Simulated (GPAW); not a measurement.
# Local fields in the sheet polarisability of InAs (honeycomb monolayer), part 2 of 2

Aim: the sheet polarisability of InAs (honeycomb monolayer), with and without local fields.

GPAW 26.7.0; PBE and many-body steps on it, plane waves.

So far. Step 3 (RPA response): The static value is 5.88. Step 4 (RPA response, local-field cutoff (12×12×1 mesh, 248 …): The static value is 6.51.

### 6. RPA response, scissors (12×12×1 mesh, 248 bands, screening to 50 eV, broadening 0.2 eV)

Level of this step: linear response, RPA, on PBE, plane waves, PAW (GPAW).

File run.py:

```python
import json
import numpy as np
from gpaw.mpi import world
from gpaw.response.df import DielectricFunction

df = DielectricFunction('full.gpw',
    ecut=50,
    nbands=248,
    eta=0.2,
    frequencies={'type': 'nonlinear', 'domega0': 0.05, 'omega2': 10.0},
    intraband=False,
    truncation='2D',
    eshift=1.0,
    txt='df.txt')
res = {'optical': {}, 'eels': []}
for d in 'x':
    y0, y = df.get_polarizability(direction=d, xc='RPA', filename=None)
    res['optical'][d] = [y0.real, y0.imag, y.real, y.imag]
res['w'] = df.get_frequencies()
for q_c in []:
    res['eels'].append(df.get_eels_spectrum(q_c=q_c, xc='RPA', filename=None))

if world.rank == 0:
    with open('result.json', 'w') as f:
        json.dump(res, f, default=lambda x: x.tolist())
```

Run with:

```
> mpirun -n 4 gpaw python run.py
```

Numbers of over 12 decimals in the logs are rounded to 6 here.

What it wrote:

```text
Using integrator: PointIntegrator
NonLinearFrequencyDescriptor(from 0.000 to 84.961 eV, 377 points)
Nonperiodic BCs:  [False False  True]
Using integrator: PointIntegrator
NonLinearFrequencyDescriptor(from 0.000 to 84.961 eV, 377 points)
Nonperiodic BCs:  [False False  True]

Calculating chi0 body with:
    Ground state adapter containing:
    Number of spins: 1
    Number of kpoints: 144
    Number of irreducible kpoints: 19
    Number of completely occupied states: 9
    Number of partially occupied states: 9
    Occupied states memory: 4.4296875 M / cpu

[...]
Ground state adapter containing:
    Number of spins: 1
    Number of kpoints: 144
    Number of irreducible kpoints: 19
    Number of completely occupied states: 9
    Number of partially occupied states: 9
    Occupied states memory: 4.4296875 M / cpu

    Linear response parametrization:
    Number of frequency points: 377
    Planewave cutoff: 50.0
    Number of bands: 248
    Number of planewaves: 151
    Broadening (eta): 0.2
Integrating chi0 head and wings.

Symmetries of q_c:
    Direct symmetries (Uq -> q): 6
    Indirect symmetries (TUq -> q): 6
In total 12 allowed symmetries.

  [... matrices ...]
19 groups of equivalent kpoints. 86.805556% reduction.

Integral kind: spectral function wings
```

Wall time 20 s (4 MPI ranks of Arm Neoverse V1, shared host); peak memory 2.6 GiB.

Numbers from this step:

```
static polarisability of the sheet (Å) : 3.828
the same without local fields          : 4.208
```

The static value is 3.83.

The Im polarisability of the sheet has structure finer than the step of the table below, so its rows give means over 1 eV, whole bins alone (the curve runs from 0 to 39.8 eV). Peaks (eV: height): xx, no local fields 1.8: 4.73, 3.2: 6.08, 4.0: 5.32, 5.0: 4.14; xx, local fields 1.8: 4.53, 3.4: 5.44, 4.0: 4.67.

RPA, broadening 0.2 eV. The Im polarisability of the sheet by photon energy; means over each step:

```
photon energy (eV)  xx, no local fields (Å)  xx, local fields (Å)
                 1                    0.537                 0.501
                 2                     3.09                  2.88
                 3                     5.05                  4.23
                 4                     4.50                  4.17
                 5                     3.65                  3.25
                 6                     2.36                  2.13
                 7                     1.54                  1.50
                 8                    0.809                 0.827
                 9                    0.511                 0.589
                10                    0.265                 0.303
                11                    0.220                 0.223
                12                    0.177                 0.162
                13                    0.152                 0.149
                14                    0.102                 0.124
                15                   0.0871                 0.100
                16                   0.0830                0.0950
                17                    0.107                 0.112
                18                   0.0868                 0.100
                19                   0.0650                0.0836
                20                   0.0652                0.0744
                21                   0.0663                0.0731
                22                   0.0583                0.0691
                23                   0.0396                0.0541
                24                   0.0392                0.0545
                25                   0.0396                0.0512
                26                   0.0413                0.0488
                27                   0.0442                0.0489
                28                   0.0414                0.0495
                29                   0.0335                0.0436
                30                   0.0321                0.0406
                31                   0.0297                0.0331
                32                   0.0282                0.0287
                33                   0.0268                0.0255
                34                   0.0272                0.0237
                35                   0.0275                0.0232
                36                   0.0284                0.0230
                37                   0.0283                0.0230
                38                   0.0272                0.0222
                39                   0.0252                0.0222
```

### 7. RPA response, no empty band (12×12×1 mesh, 9 bands, screening to 30 eV, broadening 0.2 eV)

run.py, as its differences from that of step 6:

```diff
@@ -6,4 +6,4 @@
 df = DielectricFunction('full.gpw',
-    ecut=50,
-    nbands=248,
+    ecut=30,
+    nbands=9,
     eta=0.2,
@@ -12,3 +12,2 @@
     truncation='2D',
-    eshift=1.0,
     txt='df.txt')
```

Run with:

```
> mpirun -n 4 gpaw python run.py
```

What it wrote:

```text
Using integrator: PointIntegrator
NonLinearFrequencyDescriptor(from 0.000 to 13.972 eV, 178 points)
Nonperiodic BCs:  [False False  True]
Using integrator: PointIntegrator
NonLinearFrequencyDescriptor(from 0.000 to 13.972 eV, 178 points)
Nonperiodic BCs:  [False False  True]

Calculating chi0 body with:
    Ground state adapter containing:
    Number of spins: 1
    Number of kpoints: 144
    Number of irreducible kpoints: 19
    Number of completely occupied states: 9
    Number of partially occupied states: 9
    Occupied states memory: 4.4296875 M / cpu

[...]
Ground state adapter containing:
    Number of spins: 1
    Number of kpoints: 144
    Number of irreducible kpoints: 19
    Number of completely occupied states: 9
    Number of partially occupied states: 9
    Occupied states memory: 4.4296875 M / cpu

    Linear response parametrization:
    Number of frequency points: 178
    Planewave cutoff: 30.0
    Number of bands: 9
    Number of planewaves: 65
    Broadening (eta): 0.2
Integrating chi0 head and wings.

Symmetries of q_c:
    Direct symmetries (Uq -> q): 6
    Indirect symmetries (TUq -> q): 6
In total 12 allowed symmetries.

  [... matrices ...]
19 groups of equivalent kpoints. 86.805556% reduction.

Integral kind: spectral function wings
```

Wall time 3.8 s (4 MPI ranks); peak memory 0.5 GiB; 15 s of CPU time.

This step gave:

| Quantity | Value |
| --- | --- |
| static polarisability of the sheet (Å) | 0 |
| the same without local fields | 0 |

The run ended normally, though the input holds a fault or crude settings.

The fault put into this input: no empty band.

### 8. The runs together

Times are wall times on 4 MPI ranks of Arm Neoverse V1, shared host, good to a factor of about two.

The polarisability of a sheet is α = (ε − 1) L / 4π, with L the height of the cell, and does not depend on L.

```
                                                                                             run  static polarisability (Å)  without local fields     time
                                                                                    RPA response                       5.88                  6.51  2.4 min
RPA response, local-field cutoff (12×12×1 mesh, 248 bands, screening to 5 eV, broadening 0.2 eV)                       6.51                  6.51     30 s
       RPA response, fewer bands (12×12×1 mesh, 11 bands, screening to 50 eV, broadening 0.2 eV)                       5.57                  6.12    4.8 s
         RPA response, scissors (12×12×1 mesh, 248 bands, screening to 50 eV, broadening 0.2 eV)                       3.83                  4.21     20 s
```

### 9. Summary of results

* RPA response: static polarisability (Å) 5.88
* RPA response, local-field cutoff (12×12×1 mesh, 248 bands, screening to 5 eV, broadening 0.2 eV): static polarisability (Å) 6.51
* RPA response, fewer bands (12×12×1 mesh, 11 bands, screening to 50 eV, broadening 0.2 eV): static polarisability (Å) 5.57
* RPA response, scissors (12×12×1 mesh, 248 bands, screening to 50 eV, broadening 0.2 eV): static polarisability (Å) 3.83

**Reading.** In the optical limit the electronic static polarisability (Å) is 5.88, against 6.51 without local fields. RPA response, local-field cutoff (12×12×1 mesh, 248 bands, screening to 5 eV, broadening 0.2 eV): static polarisability (Å) = 6.51. RPA response, fewer bands (12×12×1 mesh, 11 bands, screening to 50 eV, broadening 0.2 eV): static polarisability (Å) = 5.57. RPA response, scissors (12×12×1 mesh, 248 bands, screening to 50 eV, broadening 0.2 eV): static polarisability (Å) = 3.83. ε(0) converges slowly with a Γ-centred mesh, and this one is not shown settled. Unless a shift is named, the levels are those of the density functional, and only a kernel with a long-range part can bind an exciton.

[Paths, hosts, dates, memory and timing lines, banners, echoed tables and standing remarks are left out of the program output.]

[Logs are printed without paths, hosts, clocks, repeated set-up lines and the standing remarks that a program may print on its own settings, such as how far it seeks lower states.]

[Runs of the session that timed out or met a known fault of the program may be left out.]

[Hosts, paths, dates, database ids (printed as entryN), source tags and the programs' standing remarks are cut or masked in the printed files.]
